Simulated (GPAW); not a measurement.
**The basis that the transmission of a Au chain with a Cl atom bridging one bond needs**

Wanted: the zero-bias transmission of a Au chain with a Cl atom bridging one bond on a ladder of levels, with run times.

Program: GPAW 26.7.0. Level of theory: GPAW LCAO, PAW setups; Landauer transmission from Green's functions with principal layers (ASE), zero bias. Results are calculated unless marked as measured.

**1. The structure**

The cell holds 11 atoms: 10 Au and 1 Cl. Cell: a = 9.000 Å, b = 9.000 Å, c = 26.200 Å, α = 90.0°, β = 90.0°, γ = 90.0°. Regions: left lead, 5 atoms (5 Au); channel, 1 atom (1 Cl); right lead, 5 atoms (5 Au). Vacuum lies along a and b. The structure is stacked along c, and the current runs across the ab planes.

**2. Double-zeta polarised basis**

Localised orbitals split the wire into layers that couple to their neighbours alone, which is what the Green's function method needs; double zeta with polarisation is the usual level for numbers.

File run.py:

```python
import json
import numpy as np
from ase import Atoms
from ase.transport.calculators import TransportCalculator
from gpaw import GPAW, FermiDirac
from gpaw.lcao.tools import get_lcao_hamiltonian
from scipy.linalg import eigh

# The junction with lead layers at both ends, along the third cell vector
device = Atoms(
    ['Au', 'Au', 'Au', 'Au', 'Au', 'Cl', 'Au', 'Au', 'Au', 'Au', 'Au'],
    positions=[
        [4.50000, 4.50000, 1.30000],
        [4.50000, 4.50000, 3.90000],
        [4.50000, 4.50000, 6.50000],
        [4.50000, 4.50000, 9.10000],
        [4.50000, 4.50000, 11.70000],
        [6.21542, 4.50000, 13.10000],
        [4.50000, 4.50000, 14.50000],
        [4.50000, 4.50000, 17.10000],
        [4.50000, 4.50000, 19.70000],
        [4.50000, 4.50000, 22.30000],
        [4.50000, 4.50000, 24.90000]],
    cell=[[9.0, 0.0, 0.0], [0.0, 9.0, 0.0], [0.0, 0.0, 26.2]],
    pbc=True)

# One principal layer of the lead: the first 3 atoms of the device
lead = Atoms(
    ['Au', 'Au', 'Au'],
    positions=[
        [4.50000, 4.50000, 1.30000],
        [4.50000, 4.50000, 3.90000],
        [4.50000, 4.50000, 6.50000]],
    cell=[[9.0, 0.0, 0.0], [0.0, 9.0, 0.0], [0.0, 0.0, 7.8]],
    pbc=True)

settings = dict(mode='lcao', basis='dzp', xc='PBE', h=0.2,
                occupations=FermiDirac(0.1), maxiter=250,
                mixer=dict(beta=0.1, nmaxold=8, weight=100.0),
                convergence=dict(density=0.0001))
energies = np.arange(-2, 2 + 1e-9, 0.05)
eta = 0.0001
n1, n2 = 1, 1
# k and -k transmit alike, so half of the mesh across the current serves
mesh = [(i, j) for i in range(n1) for j in range(n2) if (i, j) <= (-i % n1, -j % n2)]
weights = np.array([1 if (i, j) == (-i % n1, -j % n2) else 2 for i, j in mesh]) / (n1 * n2)

# [... helper functions left out ...]
fermi_lead = ground_state(lead, (1, 1, 15), 'lead.txt')
fermi_device = ground_state(device, (1, 1, 3), 'device.txt')
# [... loop over the mesh left out, but for ...]
        # Shift the lead onto the potential of the device's first layer
        shift = ((H[:, 0, 0] - H0[:, 0, 0]) / S0[0, 0]).real.mean()
# [...]
kT = 8.617333e-5 * 77
bias = [0.1, 0.2, 0.5, 1.0, 1.5, 2.0]
# [... integrals and printing left out ...]
```

Run with:

```sh
OMP_NUM_THREADS=1 OPENBLAS_NUM_THREADS=1 python run.py
```

Output:

```text
basis functions: device 163, principal layer 45
Fermi level: lead -4.6464 eV, device -4.3285 eV; lead shifted by -0.0216 eV
largest coupling past the next layer 2.46e-07 eV, largest misfit of the first layer 0.074 eV
  E-E_F (eV)   T (one spin)  [channel counts left out]
    -2.000    1.4070e+00
    -1.950    1.5021e+00
    -1.900    1.5561e+00
    -1.850    1.6140e+00
    -1.800    1.7042e+00
    -1.750    1.8605e+00
    -1.700    2.0915e+00
    -1.650    2.0923e+00
    -1.600    1.6142e+00
    -1.550    1.3103e+00
    -1.500    1.2055e+00
    -1.450    1.1712e+00
    -1.400    1.1599e+00
    -1.350    1.1566e+00
    -1.300    1.1602e+00
    -1.250    1.1750e+00
[...]
1.650    1.5265e-01
     1.700    1.7030e-01
     1.750    1.8871e-01
     1.800    2.0777e-01
     1.850    2.2738e-01
     1.900    2.4742e-01
     1.950    2.6776e-01
     2.000    2.8829e-01
conductance at 77 K: 0.099166 G0 a cell; thermopower 14.74 uV/K
current from the zero-bias T(E) at 0.1 V: 0.79063 uA
current from the zero-bias T(E) at 0.2 V: 1.7402 uA
current from the zero-bias T(E) at 0.5 V: 6.4042 uA
current from the zero-bias T(E) at 1.0 V: 19.683 uA
current from the zero-bias T(E) at 1.5 V: 37.487 uA
current from the zero-bias T(E) at 2.0 V: 59.096 uA
```

Wall time 32 s (1 thread of Arm Neoverse V1, shared host); peak memory 0.89 GiB.

Numbers from this step:

| Item | Value |
| --- | --- |
| conductance | 0.09917 G₀ |
| thermopower | 14.74 μV/K |
| largest coupling past the next principal layer | 2.46e-7 eV |
| largest misfit of the first principal layer | 0.07435 eV |
| shift that aligns the lead | -0.02162 eV |
| basis functions of the junction | 163 |
| basis functions of a principal layer | 45 |
| transmission at the Fermi level (one spin) | 0.09860 |

One spin. The transmission, zone mean by energy, zero at the Fermi level:

energy (eV), transmission, zone mean and a bar:
```
    -2.00       1.41 ####################
    -1.85       1.61 #######################
    -1.70       2.09 ##############################
    -1.65       2.09 ##############################
    -1.60       1.61 #######################
    -1.45       1.17 #################
    -1.30       1.16 #################
    -1.15       1.15 ################
    -1.05       1.13 ################
    -0.90       1.14 ################
    -0.75       1.03 ###############
    -0.60       0.90 #############
    -0.50       0.77 ###########
    -0.35       0.66 #########
    -0.20       0.39 ######
    -0.05       0.15 ##
     0.00       0.10 #
     0.05       0.07 #
     0.20       0.02 
     0.35       0.01 
     0.50       0.00 
     0.60       0.00 
     0.75       0.00 
     0.90       0.01 
     1.05       0.02 
     1.15       0.03 
     1.30       0.06 #
     1.45       0.09 #
     1.60       0.14 ##
     1.70       0.17 ##
     1.85       0.23 ###
     2.00       0.29 ####
```

Not self-consistent under bias; the bias window is split evenly. Current through one cell, from the zero-bias transmission against bias:

```tsv
bias (V)	current through one cell, from the zero-bias transmission (μA)
0.100	0.791
0.200	1.74
0.500	6.40
1.000	19.7
1.500	37.5
2.000	59.1
```

The transmission of the three most open eigenchannels by energy, zero at the Fermi level:

```tsv
energy (eV)	channel 1	channel 2	channel 3
-2.00	0.875	0.364	0.169
-1.85	0.998	0.447	0.169
-1.70	0.993	0.924	0.175
-1.60	0.983	0.449	0.181
-1.45	0.965	0.195	0.0110
-1.30	0.944	0.210	0.00458
-1.15	0.927	0.194	0.0221
-1.05	0.948	0.154	0.0238
-0.90	0.960	0.121	0.0388
-0.75	0.914	0.0998	0.0174
-0.60	0.799	0.0803	0.0133
-0.50	0.686	0.0699	0.0106
-0.35	0.592	0.0572	0.00777
-0.20	0.343	0.0379	0.00655
-0.05	0.147	1.7e-10	7.8e-12
0.00	0.0986	1.8e-11	0
0.05	0.0672	3.1e-12	0
0.20	0.0209	0	0
0.35	0.00666	0	0
0.50	0.00304	0	0
0.60	0.00280	0	0
0.75	0.00454	0	0
0.90	0.00984	0	0
1.05	0.0206	0	0
1.15	0.0320	0	0
1.30	0.0567	0	0
1.45	0.0914	0	0
1.60	0.136	0	0
1.70	0.170	0	0
1.85	0.227	0	0
2.00	0.288	0	0
```

Couplings past the next layer reach 2.5e-7 eV, small enough to drop; the matrix elements of the cell's first layer differ from the bulk lead's by up to 0.074 eV. That layer keeps its own values in the calculation, and only beyond it is the lead taken as perfect. The Fermi levels of lead and junction count from different zeros of potential, one for each periodic cell; with both set to zero, the small remaining shift is what aligns them. Without spin-orbit coupling, which is large for these atoms, channel counts and T are those of the scalar-relativistic bands. By hand: G = 0.09917 × 77.48 μS = 7.68 μS, a resistance of 130 kΩ; at 0.1 V a linear junction would pass 0.768 μA, and the integral over the bias window gives 0.791 μA. Mott's formula, S = -(π²/3)(k_B²T/e) d ln T/dE, has the prefactor 1.88 μV/K·eV at 77 K; T = 0.1467 at -0.05 eV and 0.06720 at 0.05 eV give a slope of -7.81 per eV and S = 14.7 μV/K, beside 14.7 μV/K from the thermal integral, which interpolates the same grid.

**3. Single-zeta polarised basis**

One radial function a shell plus polarisation makes the matrices smaller; the question is what that costs.

Edit run.py of step 2 so:

```diff
@@ -36,3 +36,3 @@
 
-settings = dict(mode='lcao', basis='dzp', xc='PBE', h=0.2,
+settings = dict(mode='lcao', basis='szp(dzp)', xc='PBE', h=0.2,
                 occupations=FermiDirac(0.1), maxiter=250,
```

Output:

```text
basis functions: device 99, principal layer 27
Fermi level: lead -4.4852 eV, device -4.1025 eV; lead shifted by -0.0378 eV
largest coupling past the next layer 2.47e-07 eV, largest misfit of the first layer 0.088 eV
  E-E_F (eV)   T (one spin)  [channel counts left out]
    -2.000    1.3719e+00
    -1.950    1.4035e+00
    -1.900    1.4579e+00
    -1.850    1.5651e+00
    -1.800    1.7859e+00
    -1.750    2.0826e+00
    -1.700    1.7384e+00
    -1.650    1.2902e+00
    -1.600    1.1411e+00
    -1.550    1.0936e+00
    -1.500    1.0760e+00
    -1.450    1.0685e+00
    -1.400    1.0651e+00
    -1.350    1.0636e+00
    -1.300    1.0636e+00
    -1.250    1.0668e+00
[...]
1.650    1.6682e-01
     1.700    1.8395e-01
     1.750    2.0153e-01
     1.800    2.1946e-01
     1.850    2.3764e-01
     1.900    2.5597e-01
     1.950    2.7436e-01
     2.000    2.9271e-01
conductance at 77 K: 0.053334 G0 a cell; thermopower 19.86 uV/K
current from the zero-bias T(E) at 0.1 V: 0.43727 uA
current from the zero-bias T(E) at 0.2 V: 1.0808 uA
current from the zero-bias T(E) at 0.5 V: 4.8322 uA
current from the zero-bias T(E) at 1.0 V: 17.201 uA
current from the zero-bias T(E) at 1.5 V: 33.496 uA
current from the zero-bias T(E) at 2.0 V: 53.259 uA
```

It took 26 s on 1 thread; peak memory 0.88 GiB.

This step gave:

```
conductance                                    : 0.05333 G₀
thermopower                                    : 19.86 μV/K
largest coupling past the next principal layer : 2.47e-7 eV
largest misfit of the first principal layer    : 0.08801 eV
shift that aligns the lead                     : -0.03780 eV
basis functions of the junction                : 99
basis functions of a principal layer           : 27
transmission at the Fermi level (one spin)     : 0.05270
```

One spin. Table of transmission, zone mean by energy, zero at the Fermi level:

energy (eV), transmission, zone mean and a bar:
```
    -2.00       1.37 ####################
    -1.85       1.57 #######################
    -1.75       2.08 ##############################
    -1.70       1.74 #########################
    -1.60       1.14 ################
    -1.45       1.07 ###############
    -1.30       1.06 ###############
    -1.15       1.07 ###############
    -1.05       1.06 ###############
    -0.90       1.01 ###############
    -0.75       0.94 ##############
    -0.60       0.82 ############
    -0.50       0.71 ##########
    -0.35       0.62 #########
    -0.20       0.31 ####
    -0.05       0.09 #
     0.00       0.05 #
     0.05       0.03 
     0.20       0.01 
     0.35       0.00 
     0.50       0.00 
     0.60       0.00 
     0.75       0.00 
     0.90       0.01 
     1.05       0.02 
     1.15       0.04 #
     1.30       0.07 #
     1.45       0.10 #
     1.60       0.15 ##
     1.70       0.18 ###
     1.85       0.24 ###
     2.00       0.29 ####
```

Not self-consistent under bias; the bias window is split evenly. Current through one cell, from the zero-bias transmission against bias:

```tsv
bias (V)	current through one cell, from the zero-bias transmission (μA)
0.100	0.437
0.200	1.08
0.500	4.83
1.000	17.2
1.500	33.5
2.000	53.3
```

Transmission of the three most open eigenchannels against energy, zero at the Fermi level:

```tsv
energy (eV)	channel 1	channel 2	channel 3
-2.00	0.998	0.253	0.121
-1.85	0.986	0.457	0.122
-1.70	0.962	0.648	0.128
-1.60	0.946	0.134	0.0610
-1.45	0.921	0.148	4.1e-4
-1.30	0.895	0.166	0.00287
-1.15	0.906	0.148	0.0134
-1.05	0.906	0.134	0.0152
-0.90	0.866	0.123	0.0190
-0.75	0.814	0.106	0.0157
-0.60	0.708	0.0927	0.0167
-0.50	0.607	0.0807	0.0146
-0.35	0.531	0.0687	0.0123
-0.20	0.253	0.0449	0.0147
-0.05	0.0908	5.7e-10	5.9e-11
0.00	0.0527	4.9e-11	3.8e-12
0.05	0.0319	7.6e-12	0
0.20	0.00704	0	0
0.35	0.00163	0	0
0.50	9.2e-4	0	0
0.60	0.00140	0	0
0.75	0.00411	0	0
0.90	0.0111	0	0
1.05	0.0249	0	0
1.15	0.0387	0	0
1.30	0.0671	0	0
1.45	0.105	0	0
1.60	0.150	0	0
1.70	0.184	0	0
1.85	0.238	0	0
2.00	0.293	0	0
```

The conductance, 0.0533 G₀, lies 46 % below that of the dzp run.

**4. Minimal basis**

The minimal basis is the cheapest rung: no second zeta and no polarisation.

Edit run.py of step 3 so:

```diff
@@ -36,3 +36,3 @@
 
-settings = dict(mode='lcao', basis='szp(dzp)', xc='PBE', h=0.2,
+settings = dict(mode='lcao', basis='sz(dzp)', xc='PBE', h=0.2,
                 occupations=FermiDirac(0.1), maxiter=250,
```

Output:

```text
basis functions: device 64, principal layer 18
Fermi level: lead -4.4268 eV, device -4.0341 eV; lead shifted by -0.0414 eV
largest coupling past the next layer 2.47e-07 eV, largest misfit of the first layer 0.089 eV
  E-E_F (eV)   T (one spin)  [channel counts left out]
    -2.000    1.3278e+00
    -1.950    1.3707e+00
    -1.900    1.4633e+00
[...]
1.950    3.9833e-01
     2.000    4.1514e-01
conductance at 77 K: 0.035881 G0 a cell; thermopower 19.78 uV/K
current from the zero-bias T(E) at 0.1 V: 0.29449 uA
current from the zero-bias T(E) at 0.2 V: 0.72522 uA
current from the zero-bias T(E) at 0.5 V: 3.7554 uA
current from the zero-bias T(E) at 1.0 V: 14.253 uA
current from the zero-bias T(E) at 1.5 V: 29.003 uA
current from the zero-bias T(E) at 2.0 V: 47.736 uA
```

It took 24 s on 1 thread; peak memory 0.85 GiB.

This step gave:

- conductance: 0.03588 G₀
- thermopower: 19.78 μV/K
- largest misfit of the first principal layer: 0.08862 eV
- shift that aligns the lead: -0.04141 eV
- basis functions of the junction: 64
- basis functions of a principal layer: 18
- transmission at the Fermi level (one spin): 0.03542

The conductance, 0.0359 G₀, lies 64 % below that of the dzp run.

**5. LDA in the dzp basis: xc = "LDA"**

Back in the dzp basis, the functional changes from PBE to LDA, to set the spread between functionals beside that between bases.

Edit run.py of step 4 so:

```diff
@@ -36,3 +36,3 @@
 
-settings = dict(mode='lcao', basis='sz(dzp)', xc='PBE', h=0.2,
+settings = dict(mode='lcao', basis='dzp', xc='LDA', h=0.2,
                 occupations=FermiDirac(0.1), maxiter=250,
```

Output:

```text
basis functions: device 163, principal layer 45
Fermi level: lead -5.0101 eV, device -4.6828 eV; lead shifted by -0.0250 eV
largest coupling past the next layer 2.28e-07 eV, largest misfit of the first layer 0.072 eV
  E-E_F (eV)   T (one spin)  [channel counts left out]
    -2.000    1.2439e+00
    -1.950    1.4572e+00
    -1.900    1.5272e+00
[...]
1.950    2.7402e-01
     2.000    2.9436e-01
conductance at 77 K: 0.11477 G0 a cell; thermopower 15.99 uV/K
current from the zero-bias T(E) at 0.1 V: 0.92222 uA
current from the zero-bias T(E) at 0.2 V: 2.1047 uA
current from the zero-bias T(E) at 0.5 V: 7.5925 uA
current from the zero-bias T(E) at 1.0 V: 22.117 uA
current from the zero-bias T(E) at 1.5 V: 40.588 uA
current from the zero-bias T(E) at 2.0 V: 62.524 uA
```

Elapsed: 24 s, on 1 thread; peak memory 0.89 GiB.

Numbers from this step:

```yaml
conductance: 0.1148 G₀
thermopower: 15.99 μV/K
largest_coupling_past_the_next_principal_layer: 2.28e-7 eV
largest_misfit_of_the_first_principal_layer: 0.07183 eV
shift_that_aligns_the_lead: -0.02504 eV
basis_functions_of_the_junction: 163
basis_functions_of_a_principal_layer: 45
transmission_at_the_fermi_level_one_spin: 0.1139
```

The conductance, 0.115 G₀, lies 16 % above that of the dzp run.

**6. Cost and result by level**

Times are for 1 thread of Arm Neoverse V1, shared host. Results by setting:

```tsv
no.	run	conductance (G₀)	time	memory (GiB)
1	dzp	0.09917	32 s	0.89
2	szp	0.05333	26 s	0.88
3	sz	0.03588	24 s	0.85
4	dzp LDA	0.1148	24 s	0.89
```

**7. Comparison**

The curves are compared point by point over the common energies.

This step: comparison of transmission and cost over codes and levels (GPAW 26.7.0).

Ladder, by row:

```tsv
step	code	T at the Fermi level (sum over the listed spins)	conductance (G0)	r.m.s. T(E) from the first	wall time (s)	peak memory (GiB)	threads
dzp	GPAW	0.0986	0.09917	0	31.55	0.89	1
szp	GPAW	0.0527	0.05333	0.1286	25.94	0.88	1
sz	GPAW	0.03542	0.03588	0.2046	24.38	0.85	1
dzp-LDA	GPAW	0.1139	0.1148	0.1061	24.48	0.89	1
```

The transmission, zone mean, sum over the listed spins by energy, zero at the Fermi level:

```tsv
energy (eV)	dzp	szp	sz	dzp-LDA
-2.0000	1.41	1.37	1.33	1.24
-1.8000	1.70	1.79	2.04	1.61
-1.7500	1.86	2.08	1.65	1.69
-1.6500	2.09	1.29	1.09	2.01
-1.6000	1.61	1.14	1.05	2.18
-1.5000	1.21	1.08	1.02	1.45
-1.2500	1.18	1.07	1.01	1.18
-1.0000	1.13	1.04	0.969	1.14
-0.7500	1.03	0.943	0.858	1.05
-0.5000	0.771	0.708	0.610	0.824
-0.2500	0.514	0.403	0.318	0.653
0.0000	0.0986	0.0527	0.0354	0.114
0.2500	0.0141	0.00421	0.00453	0.0147
0.5000	0.00304	9.2e-4	0.00554	0.00292
0.7500	0.00454	0.00411	0.0219	0.00461
1.0000	0.0163	0.0194	0.0651	0.0171
1.2500	0.0474	0.0566	0.138	0.0500
1.5000	0.105	0.119	0.230	0.110
1.7500	0.189	0.202	0.326	0.195
2.0000	0.288	0.293	0.415	0.294
```

**8. Smearing 0.05, potential alignment off: width = 0.05 and align = false**

Smearing helps the SCF of a metal converge, but it blurs occupations at band edges near the Fermi level. Without the shift, lead and junction are matched by their Fermi levels alone.

This step: GPAW LCAO, PAW setups; Landauer transmission from Green's functions with principal layers (ASE), zero bias (GPAW 26.7.0).

Edit run.py of step 5 so:

```diff
@@ -36,4 +36,4 @@
 
-settings = dict(mode='lcao', basis='dzp', xc='LDA', h=0.2,
-                occupations=FermiDirac(0.1), maxiter=250,
+settings = dict(mode='lcao', basis='dzp', xc='PBE', h=0.2,
+                occupations=FermiDirac(0.05), maxiter=250,
                 mixer=dict(beta=0.1, nmaxold=8, weight=100.0),
@@ -51,4 +51,4 @@
 # [... loop over the mesh left out, but for ...]
-        # Shift the lead onto the potential of the device's first layer
-        shift = ((H[:, 0, 0] - H0[:, 0, 0]) / S0[0, 0]).real.mean()
+        # Lead and device are aligned by their Fermi levels alone
+        shift = 0.0
 # [...]
```

Output:

```text
basis functions: device 163, principal layer 45
Fermi level: lead -4.6848 eV, device -4.3996 eV; lead shifted by 0.0000 eV
largest coupling past the next layer 2.46e-07 eV, largest misfit of the first layer 0.088 eV
  E-E_F (eV)   T (one spin)  [channel counts left out]
    -2.000    1.1353e+00
    -1.950    1.3981e+00
    -1.900    1.4894e+00
    -1.850    1.5342e+00
    -1.800    1.5810e+00
    -1.750    1.6598e+00
    -1.700    1.8089e+00
    -1.650    2.0557e+00
    -1.600    2.0773e+00
    -1.550    1.5682e+00
    -1.500    1.2774e+00
    -1.450    1.1859e+00
    -1.400    1.1582e+00
    -1.350    1.1509e+00
    -1.300    1.1504e+00
    -1.250    1.1524e+00
[...]
1.650    1.3483e-01
     1.700    1.5162e-01
     1.750    1.6928e-01
     1.800    1.8773e-01
     1.850    2.0686e-01
     1.900    2.2655e-01
     1.950    2.4668e-01
     2.000    2.6714e-01
conductance at 77 K: 0.17237 G0 a cell; thermopower 21.61 uV/K
current from the zero-bias T(E) at 0.1 V: 1.4323 uA
current from the zero-bias T(E) at 0.2 V: 3.0211 uA
current from the zero-bias T(E) at 0.5 V: 9.6655 uA
current from the zero-bias T(E) at 1.0 V: 23.01 uA
current from the zero-bias T(E) at 1.5 V: 41.792 uA
current from the zero-bias T(E) at 2.0 V: 63.701 uA
```

Wall time 32 s (1 thread); peak memory 0.89 GiB.

Numbers from this step:

| Property | Result |
| --- | --- |
| conductance | 0.1724 G₀ |
| largest coupling past the next principal layer | 2.46e-7 eV |
| largest misfit of the first principal layer | 0.08831 eV |
| shift that aligns the lead | 0 eV |
| transmission at the Fermi level (one spin) | 0.1686 |

One spin. The transmission, zone mean by energy, zero at the Fermi level:

```tsv
energy (eV)	transmission, zone mean
-2.00	1.14
-1.85	1.53
-1.70	1.81
-1.60	2.08
-1.45	1.19
-1.30	1.15
-1.15	1.17
-1.05	1.14
-0.90	1.12
-0.75	1.07
-0.60	0.953
-0.50	0.824
-0.35	0.636
-0.20	0.710
-0.05	0.317
0.00	0.169
0.05	0.103
0.20	0.0299
0.35	0.00906
0.50	0.00345
0.60	0.00264
0.75	0.00356
0.90	0.00750
1.05	0.0161
1.15	0.0255
1.30	0.0468
1.45	0.0779
1.60	0.119
1.70	0.152
1.85	0.207
2.00	0.267
```

Not self-consistent under bias; the bias window is split evenly. Current through one cell, from the zero-bias transmission against bias:

```tsv
bias (V)	current through one cell, from the zero-bias transmission (μA)
0.100	1.43
0.200	3.02
0.500	9.67
1.000	23.0
1.500	41.8
2.000	63.7
```

The transmission of the three most open eigenchannels by energy, zero at the Fermi level:

```tsv
energy (eV)	channel 1	channel 2	channel 3
-2.00	0.598	0.365	0.172
-1.85	0.989	0.385	0.161
-1.70	0.996	0.653	0.159
-1.60	0.987	0.926	0.164
-1.45	0.970	0.179	0.0370
-1.30	0.951	0.200	9.5e-5
-1.15	0.929	0.217	0.0168
-1.05	0.923	0.191	0.0219
-0.90	0.955	0.127	0.0285
-0.75	0.942	0.106	0.0217
-0.60	0.849	0.0865	0.0147
-0.50	0.731	0.0767	0.0119
-0.35	0.558	0.0654	0.00879
-0.20	0.645	0.0548	0.00724
-0.05	0.293	0.0203	0.00449
0.00	0.169	3.9e-9	2.4e-10
0.05	0.103	1.3e-10	5.2e-12
0.20	0.0299	0	0
0.35	0.00906	0	0
0.50	0.00345	0	0
0.60	0.00264	0	0
0.75	0.00356	0	0
0.90	0.00750	0	0
1.05	0.0161	0	0
1.15	0.0255	0	0
1.30	0.0468	0	0
1.45	0.0779	0	0
1.60	0.119	0	0
1.70	0.152	0	0
1.85	0.207	0	0
2.00	0.267	0	0
```

The conductance, 0.172 G₀, lies 74 % above that of the dzp run.

(Continued in part 2 of 2.)

[Logs are printed without paths, hosts, clocks, repeated set-up lines and the standing remarks that a program may print on its own settings, such as how far it seeks lower states.]

[Hosts, paths, dates, database ids (printed as entryN), source tags and the programs' standing remarks are cut or masked in the printed files.]
